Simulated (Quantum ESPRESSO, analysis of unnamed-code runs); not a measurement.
# InP (F-43m):Al_In (0), modes by finite differences (Quantum ESPRESSO)

Aim: the highest vibrational modes at Al_In in InP (F-43m), charge 0, from forces under small displacements. Model: a cell of 64 host atoms with 1 In taken out and 1 Al put in.

Method: Quantum ESPRESSO plane-wave DFT, PBE, GBRV 1.5 PBE potentials; relaxation and finite-displacement force constants of a defect supercell, in Quantum ESPRESSO 7.5.

## Step 1: The structure

The cell holds 64 atoms: 31 In, 32 P and 1 Al. Cell: a = 11.874 Å, b = 11.874 Å, c = 11.874 Å, α = 90.0°, β = 90.0°, γ = 90.0°. It derives from InP. Nearest the centre at fractional (0.500, 0.500, 0.500): Al57 at 0.04 Å, P8 at 2.56 Å, P53 at 2.57 Å, P31 at 2.59 Å, P46 at 2.59 Å, In59 at 4.17 Å, In42 at 4.18 Å, In27 at 4.18 Å.

The host's cell was relaxed beforehand at this level; the supercell's shortest repeat is 11.9 Å, and it is sampled at the zone centre.

## Step 2: Relaxation

Harmonic modes want a structure without forces; the start is slightly displaced and has no symmetry.

File pw.in:

```
&CONTROL
  calculation = 'relax'
  prefix = 'pwscf'
  outdir = './tmp'
  pseudo_dir = './pseudo'
  tprnfor = .true.
  disk_io = 'low'
  nstep = 90
  forc_conv_thr = 0.00047
  etot_conv_thr = 0.0001
/
&SYSTEM
  ibrav = 0
  nat = 64
  ntyp = 3
  ecutwfc = 45
  ecutrho = 360
  nbnd = 291
  occupations = 'smearing'
  smearing = 'fd'
  degauss = 0.00073499
  nosym = .true.
/
&ELECTRONS
  conv_thr = 6d-08
  electron_maxstep = 100
  mixing_beta = 0.5
/
&IONS
  ion_dynamics = 'bfgs'
/
ATOMIC_SPECIES
In   114.8180 in_pbe_v1.4.uspp.F.UPF
P     30.9738 p_pbe_v1.5.uspp.F.UPF
Al    26.9815 al_pbe_v1.uspp.F.UPF
CELL_PARAMETERS angstrom
  11.8742398762    0.0000000000    0.0000000000
   0.0000000000    0.0000000000  -11.8742398762
   0.0000000000   11.8742398762    0.0000000000
ATOMIC_POSITIONS crystal
In    -0.0010130309    0.0003137400   -0.0016729816
In     0.0005311227    0.2498614146    0.2514350980
In     0.2493018745   -0.0009458447    0.2490086350
In     0.2520651213    0.2515579886    0.0003445721
P      0.1237894823    0.1247437110    0.3770212061
P      0.1228119001    0.3764694321    0.1248942717
P      0.3742050589    0.1259010851    0.1243835321
P      0.3756990491    0.3757445924    0.3749203074
In     0.0005174704    0.0020755308    0.5010483054
In    -0.0003243114    0.2502187364    0.7487610819
In     0.2483711563    0.0000478587    0.7500261369
In     0.2496155488    0.2505004830    0.4986762186
P      0.1236213910    0.1247160420    0.8732880478
P      0.1235986262    0.3740947787    0.6264783634
P      0.3724762805    0.1263917311    0.6253437637
P      0.3750417592    0.3775118616    0.8750551176
In    -0.0002948684    0.4987847636   -0.0003231239
In    -0.0014924494    0.7513882650    0.2509323231
In     0.2495815005    0.4981699065    0.2489382817
In     0.2507177888    0.7491891064    0.0030718587
P      0.1260674276    0.6257662952    0.3760619832
P      0.1249115374    0.8755009383    0.1267058636
P      0.3752384989    0.6242304141    0.1249731897
P      0.3745390331    0.8746938144    0.3748075306
In     0.0001301428    0.4988684121    0.4989073329
In    -0.0016402918    0.7516200933    0.7484827043
In     0.2512215169    0.5012266508    0.7495444655
In     0.2485649337    0.7513325156    0.5005319892
P      0.1233930615    0.6265117276    0.8757756198
P      0.1245926836    0.8755625649    0.6249914586
P      0.3749316664    0.6256529607    0.6266911906
P      0.3734091944    0.8752586685    0.8726797516
In     0.4995550153    0.0005864518    0.0003348731
In     0.4993953653    0.2506565807    0.2490888060
In     0.7502024046   -0.0001268820    0.2495195237
In     0.7524016534    0.2519909778    0.0006052406
P      0.6271898618    0.1261892297    0.3754393675
P      0.6261458194    0.3757771679    0.1250223033
P      0.8741997270    0.1249392142    0.1237450585
P      0.8763501707    0.3744683987    0.3745893816
In     0.5023693888   -0.0003253122    0.4984656820
In     0.4996128970    0.2512958899    0.7486619066
In     0.7499806912    0.0006715249    0.7505480731
In     0.7500687082    0.2496253723    0.5009123220
P      0.6260973378    0.1243835323    0.8755828528
P      0.6273074749    0.3748364470    0.6257872149
P      0.8758968285    0.1254266018    0.6238389274
P      0.8760020273    0.3730440495    0.8757968342
In     0.5000132299    0.4975401622   -0.0018472691
In     0.5013805846    0.7482620062    0.2486625618
In     0.7500409325    0.5005310074    0.2477085749
In     0.7493571330    0.7510005719    0.0020096210
P      0.6246796207    0.6254787331    0.3746503850
P      0.6238453062    0.8736397386    0.1252767591
P      0.8757882328    0.6264524918    0.1238283472
P      0.8751502920    0.8757960497    0.3741074206
Al     0.4978781447    0.4988420912    0.5024639366
In     0.4987697225    0.7483041183    0.7511472864
In     0.7469814236    0.5004901028    0.7493065517
In     0.7508189002    0.7502910898    0.4998465602
P      0.6249262630    0.6222714290    0.8773411929
P      0.6243370189    0.8715986625    0.6238299327
P      0.8737623486    0.6249537888    0.6242756563
P      0.8756104554    0.8745061024    0.8762999176
K_POINTS gamma
```

Run with:

```bash
$ OMP_NUM_THREADS=1 mpirun -n 4 pw.x -in pw.in > pw.out
```

The log of the run:

```text
[shortened: banners, details of potentials and solvers, and blank lines are left out]
     gamma-point specific algorithms are used
     one sub-group per band group will be used
     scalapack distributed-memory algorithm (size of sub-group:  2*  2 procs)
     bravais-lattice index     =            0
     lattice parameter (alat)  =      22.4391  a.u.
     unit-cell volume          =   11298.3248 (a.u.)^3
     number of atoms/cell      =           64
     number of atomic types    =            3
     number of electrons       =       566.00
     number of Kohn-Sham states=          291
     kinetic-energy cutoff     =      45.0000  Ry
     charge density cutoff     =     360.0000  Ry
     scf convergence threshold =      6.0E-08
     mixing beta               =       0.5000
     number of iterations used =            8  plain     mixing
     energy convergence thresh.=      1.0E-04
     force convergence thresh. =      4.7E-04
     Exchange-correlation= SLA  PW   PBE  PBE
                           (   1   4   3   4   0   0   0)
     nstep                     =           90
     crystal axes: (cart. coord. in units of alat)
               a(1) = (   1.000000   0.000000   0.000000 )
               a(2) = (   0.000000   0.000000  -1.000000 )
               a(3) = (   0.000000   1.000000   0.000000 )
     PseudoPot. # 1 for In read from file:
     in_pbe_v1.4.uspp.F.UPF
     Pseudo is Ultrasoft + core correction, Zval = 13.0
[...]
PseudoPot. # 2 for P  read from file:
     p_pbe_v1.5.uspp.F.UPF
     Pseudo is Ultrasoft + core correction, Zval =  5.0
[...]
PseudoPot. # 3 for Al read from file:
     al_pbe_v1.uspp.F.UPF
     Pseudo is Ultrasoft + core correction, Zval =  3.0
[...]
atomic species   valence    mass     pseudopotential
     In               13.00   114.81800     In( 1.00)
     P                 5.00    30.97380     P ( 1.00)
     Al                3.00    26.98150     Al( 1.00)
     No symmetry found
     site n.     atom                  positions (alat units)
         1        In     tau(   1) = (  -0.0010130  -0.0016730  -0.0003137  )
         2        In     tau(   2) = (   0.0005311   0.2514351  -0.2498614  )
         3        In     tau(   3) = (   0.2493019   0.2490086   0.0009458  )
         4        In     tau(   4) = (   0.2520651   0.0003446  -0.2515580  )
[...]
number of k points=     1  Fermi-Dirac smearing, width (Ry)=  0.0007
                       cart. coord. in units 2pi/alat
        k(    1) = (   0.0000000   0.0000000   0.0000000), wk =   2.0000000
     Dense  grid:   651820 G-vectors     FFT dimensions: ( 135, 135, 135)
     Smooth grid:   230332 G-vectors     FFT dimensions: (  96,  96,  96)
     starting charge     519.4924, renormalised to     566.0000
     Self-consistent Calculation
     iteration #  1     ecut=    45.00 Ry     beta= 0.50
     total energy              =   -4616.43772885 Ry
     estimated scf accuracy    <      74.04613025 Ry
     iteration #  2     ecut=    45.00 Ry     beta= 0.50
     total energy              =   -4640.98177488 Ry
     estimated scf accuracy    <       5.98664478 Ry
     iteration #  3     ecut=    45.00 Ry     beta= 0.50
     total energy              =   -4641.80536543 Ry
     estimated scf accuracy    <       0.70819742 Ry
[...]
estimated scf accuracy    <       0.00001859 Ry
     iteration # 10     ecut=    45.00 Ry     beta= 0.50
     total energy              =   -4641.95727980 Ry
     estimated scf accuracy    <       0.00000663 Ry
[... 141 further cycles ...]
     iteration #  8     ecut=    45.00 Ry     beta= 0.50
     total energy              =   -4642.00093729 Ry
     estimated scf accuracy    <          8.5E-10 Ry
     iteration #  9     ecut=    45.00 Ry     beta= 0.50
     End of self-consistent calculation
          k = 0.0000 0.0000 0.0000 ( 28778 PWs)   bands (ev):
    -7.8724  -7.8723  -7.8723  -7.8481  -7.8480  -7.8480  -7.8399  -7.8398
    -7.8397  -7.8190  -7.8176  -7.8176  -7.8165  -7.8164  -7.8163  -7.8149
    -7.8148  -7.8148  -7.8111  -7.8110  -7.8110  -7.8068  -7.8048  -7.8047
    -7.8046  -7.8025  -7.8024  -7.8003  -7.7720  -7.7719  -7.7716  -7.7175
[...]
the Fermi energy is     6.6839 ev
!    total energy              =   -4642.00093729 Ry
     estimated scf accuracy    <          1.3E-10 Ry
     smearing contrib. (-TS)   =      -0.00000000 Ry
     internal energy E=F+TS    =   -4642.00093729 Ry
     The total energy is F=E-TS. E is the sum of the following terms:
     one-electron contribution =   -1818.95029972 Ry
     hartree contribution      =    1283.50802349 Ry
     xc contribution           =   -1365.39636875 Ry
     ewald contribution        =   -2741.16229231 Ry
     convergence has been achieved in   9 iterations
     Forces acting on atoms (cartesian axes, Ry/au):
     atom    1 type  1   force =    -0.00018485    0.00004030    0.00001757
     atom    2 type  1   force =     0.00003135   -0.00005479   -0.00013610
     atom    3 type  1   force =    -0.00020248   -0.00026497    0.00007586
     atom    4 type  1   force =     0.00004935    0.00025873    0.00023989
[...]
Total force =     0.002303     Total SCF correction =     0.000039
     Energy error            =      2.1E-05 Ry
     Gradient error          =      5.1E-04 Ry/Bohr
     number of scf cycles    =  16
     number of bfgs steps    =  15
     energy             old  =   -4642.0009162891 Ry
     energy             new  =   -4642.0009372879 Ry
     CASE: energy            _new < energy            _old
     new trust radius        =       0.0029977050 bohr
     new conv_thr            =       0.0000000006 Ry
ATOMIC_POSITIONS (crystal)
In               0.0000216342       -0.0000180440       -0.0002283605
In               0.0002466073        0.2500168928        0.2500687377
In               0.2502348679        0.0005806970        0.2502440976
In               0.2499882924        0.2505001444        0.0001715294
[...]
Self-consistent Calculation
     iteration #  1     ecut=    45.00 Ry     beta= 0.50
     total energy              =   -4642.00094588 Ry
     estimated scf accuracy    <       0.00000739 Ry
     iteration #  2     ecut=    45.00 Ry     beta= 0.50
     total energy              =   -4642.00094672 Ry
     estimated scf accuracy    <       0.00000953 Ry
     iteration #  3     ecut=    45.00 Ry     beta= 0.50
     total energy              =   -4642.00094861 Ry
     estimated scf accuracy    <       0.00000072 Ry
[...]
estimated scf accuracy    <       0.00000005 Ry
     iteration #  6     ecut=    45.00 Ry     beta= 0.50
     total energy              =   -4642.00094883 Ry
     estimated scf accuracy    <          3.2E-09 Ry
     iteration #  7     ecut=    45.00 Ry     beta= 0.50
     total energy              =   -4642.00094883 Ry
     estimated scf accuracy    <          2.1E-09 Ry
     iteration #  8     ecut=    45.00 Ry     beta= 0.50
     End of self-consistent calculation
          k = 0.0000 0.0000 0.0000 ( 28778 PWs)   bands (ev):
    -7.8725  -7.8724  -7.8724  -7.8484  -7.8483  -7.8482  -7.8400  -7.8398
    -7.8397  -7.8191  -7.8179  -7.8176  -7.8165  -7.8165  -7.8165  -7.8151
    -7.8151  -7.8149  -7.8112  -7.8110  -7.8110  -7.8067  -7.8045  -7.8043
    -7.8042  -7.8024  -7.8023  -7.8000  -7.7720  -7.7720  -7.7717  -7.7176
[...]
the Fermi energy is     6.6841 ev
!    total energy              =   -4642.00094883 Ry
     estimated scf accuracy    <          2.5E-10 Ry
     smearing contrib. (-TS)   =      -0.00000000 Ry
     internal energy E=F+TS    =   -4642.00094883 Ry
     The total energy is F=E-TS. E is the sum of the following terms:
     one-electron contribution =   -1818.94332887 Ry
     hartree contribution      =    1283.50422789 Ry
     xc contribution           =   -1365.39642926 Ry
     ewald contribution        =   -2741.16541860 Ry
     convergence has been achieved in   8 iterations
     Forces acting on atoms (cartesian axes, Ry/au):
     atom    1 type  1   force =    -0.00011161    0.00006200    0.00006587
     atom    2 type  1   force =     0.00000984   -0.00018482   -0.00003082
     atom    3 type  1   force =    -0.00036534   -0.00033057    0.00015508
     atom    4 type  1   force =    -0.00015132    0.00017994    0.00027968
[...]
Total force =     0.001991     Total SCF correction =     0.000057
     Energy error            =      1.2E-05 Ry
     Gradient error          =      4.4E-04 Ry/Bohr
     bfgs converged in  17 scf cycles and  16 bfgs steps
     (criteria: energy <  1.0E-04 Ry, force <  4.7E-04 Ry/Bohr)
     End of BFGS Geometry Optimization
     Final energy             =   -4642.0009488293 Ry
Begin final coordinates
ATOMIC_POSITIONS (crystal)
In               0.0000216342       -0.0000180440       -0.0002283605
In               0.0002466073        0.2500168928        0.2500687377
In               0.2502348679        0.0005806970        0.2502440976
In               0.2499882924        0.2505001444        0.0001715294
[...]
End final coordinates
   JOB DONE.
```

Run time: 42 min. Hardware: 4 MPI ranks of Arm Neoverse V1, shared host; peak memory 3.8 GiB; 2.8 h of CPU time.

Relaxation path:

```csv
step,energy less that of the first step (eV)
0,0.0000
1,-0.1826
2,-0.3299
3,-0.4714
4,-0.5387
5,-0.5511
6,-0.5623
7,-0.5752
8,-0.5864
9,-0.5892
10,-0.5905
11,-0.5920
12,-0.5932
13,-0.5934
14,-0.5937
15,-0.5940
16,-0.5941
```

The atoms that moved most (Å):

```csv
atom,dx,dy,dz,length
P46,-0.120,-0.100,-0.093,0.182
P31,0.089,-0.110,0.095,0.170
P53,-0.087,0.094,0.097,0.161
P8,0.081,0.091,-0.083,0.147
In51,-0.030,0.056,0.006,0.064
In28,0.047,-0.006,0.042,0.063
In19,0.032,0.043,-0.023,0.058
In60,-0.042,0.002,0.033,0.053
```

From the first step to the last the energy fell by 0.594 eV, and the largest move was 0.18 Å (P46).

## Step 3: Displaced atoms

Forces at +u and −u give one row of force constants by a central difference; the threshold is tighter, since small differences of forces are read.

5 atoms, those nearest to the centre (P8, P31, P46, P53 and Al57) are moved by ±0.015 Å along x, y and z, one at a time: 30 runs. The first:

File pw.in:

```
&CONTROL
  calculation = 'scf'
  prefix = 'pwscf'
  outdir = './tmp'
  pseudo_dir = './pseudo'
  tprnfor = .true.
  disk_io = 'low'
/
&SYSTEM
  ibrav = 0
  nat = 64
  ntyp = 3
  ecutwfc = 45
  ecutrho = 360
  nbnd = 291
  occupations = 'smearing'
  smearing = 'fd'
  degauss = 0.00073499
  nosym = .true.
/
&ELECTRONS
  conv_thr = 1d-09
  electron_maxstep = 100
  mixing_beta = 0.5
  startingpot = 'file'
  startingwfc = 'file'
/
ATOMIC_SPECIES
In   114.8180 in_pbe_v1.4.uspp.F.UPF
P     30.9738 p_pbe_v1.5.uspp.F.UPF
Al    26.9815 al_pbe_v1.uspp.F.UPF
CELL_PARAMETERS angstrom
  11.8742398762    0.0000000000    0.0000000000
   0.0000000000    0.0000000000  -11.8742398762
   0.0000000000   11.8742398762    0.0000000000
ATOMIC_POSITIONS crystal
In     0.0000216342   -0.0000180440   -0.0002283605
In     0.0002466073    0.2500168928    0.2500687377
[... 5 atom lines left out ...]
P      0.3837761822    0.3827343866    0.3825522708
[... 22 atom lines left out ...]
P      0.3824181959    0.6176177874    0.6174641772
[... 12 atom lines left out ...]
In     0.7474323487    0.2528132896    0.4998499767
[... 1 atom line left out ...]
P      0.6171933811    0.3826521921    0.6174043920
[... 6 atom lines left out ...]
P      0.6173574080    0.6173505193    0.3825887704
[... 3 atom lines left out ...]
Al     0.4998302037    0.5001020137    0.5000444589
[... 6 atom lines left out ...]
P      0.8745375788    0.8750308904    0.8748752009
K_POINTS gamma
```

The log of the run:

```text
[shortened: banners, details of potentials and solvers, and blank lines are left out]
[banner, memory and clock lines left out]
     gamma-point specific algorithms are used
     one sub-group per band group will be used
     bravais-lattice index     =            0
     lattice parameter (alat)  =      22.4391  a.u.
     unit-cell volume          =   11298.3248 (a.u.)^3
     number of atoms/cell      =           64
     number of atomic types    =            3
     number of electrons       =       566.00
     number of Kohn-Sham states=          291
     kinetic-energy cutoff     =      45.0000  Ry
     charge density cutoff     =     360.0000  Ry
     scf convergence threshold =      1.0E-09
     mixing beta               =       0.5000
     number of iterations used =            8  plain     mixing
     Exchange-correlation= SLA  PW   PBE  PBE
                           (   1   4   3   4   0   0   0)
     crystal axes: (cart. coord. in units of alat)
[...]
The initial density is read from file :
     ./tmp/pwscf.save/charge-density
     Self-consistent Calculation
     iteration #  1     ecut=    45.00 Ry     beta= 0.50
     total energy              =   -4641.99888273 Ry
     estimated scf accuracy    <       0.00601487 Ry
     iteration #  2     ecut=    45.00 Ry     beta= 0.50
[...]
total energy              =   -4642.00087395 Ry
     estimated scf accuracy    <          2.1E-09 Ry
     iteration # 11     ecut=    45.00 Ry     beta= 0.50
[...]
k = 0.0000 0.0000 0.0000 ( 28778 PWs)   bands (ev):
    -7.8726  -7.8725  -7.8724  -7.8486  -7.8484  -7.8482  -7.8401  -7.8399
[...]
the Fermi energy is     6.6841 ev
!    total energy              =   -4642.00087395 Ry
     estimated scf accuracy    <          8.8E-10 Ry
[...]
convergence has been achieved in  11 iterations
     Forces acting on atoms (cartesian axes, Ry/au):
     atom    1 type  1   force =    -0.00013593    0.00006772    0.00006008
[...]
Total force =     0.006516     Total SCF correction =     0.000107
```

Wall time 2.5 min (4 MPI ranks); peak memory 3.9 GiB; 9.9 min of CPU time.

Force on Al57 when it is itself moved (eV/Å):

```
move       Fx       Fy       Fz
  −x   0.1356   0.0016  -0.0021
  +x  -0.1360   0.0012  -0.0020
  −y   0.0000   0.1373  -0.0020
  +y  -0.0004  -0.1344  -0.0022
  −z  -0.0003   0.0015   0.1338
  +z  -0.0001   0.0013  -0.1379
```

The 30 runs took 74 min together.

## Step 4: The modes

The force constants among the moved atoms are symmetrised, corrected on the diagonal by the sum over all atoms, weighted by the masses and diagonalised.

Frequencies (cm⁻¹): 177, 177, 177, 265, 265, 265, 286, 286, 288, 288, 288, 308, 376, 376, 376.

The highest, neighbours within 1.3 cm⁻¹ together:

```
mode (cm⁻¹)  modes  mostly on  share
        376      3       Al57   0.54
        308      1  4 P atoms   1.00
        288      3  4 P atoms   0.99
        286      2  4 P atoms   1.00
        265      3  4 P atoms   1.00
```

## Step 5: Outcome

- atoms displaced: 5
- highest modes: 376 (3 modes), 308, 288 (3 modes), 286 (2 modes) cm⁻¹
- highest mode lies on: Al57, share 0.54

In words: The highest mode lies at 376 cm⁻¹, with a share of 0.54 on Al57. In the relaxed cell the nearest neighbours of Al57 are P46 at 2.41 Å, P8 at 2.41 Å and P53 at 2.41 Å. The host's spectrum isn't part of this session; modes inside it are discrete here only because the other atoms are held. The runs told in this session's steps took 1.9 h of wall time together, on 4 MPI ranks. Limits: harmonic modes at zero temperature, one cell at the zone centre, and PBE's own bond lengths, which move frequencies by a few per cent; hydrogen in a bridge or a short hydrogen bond is strongly anharmonic, and modes on the outer displaced atoms depend on the cut.

[Logs are printed without paths, hosts, clocks, repeated set-up lines and the standing remarks that a program may print on its own settings, such as how far it seeks lower states.]

[Hosts, paths, dates, database ids (printed as entryN), source tags and the programs' standing remarks are cut or masked in the printed files.]
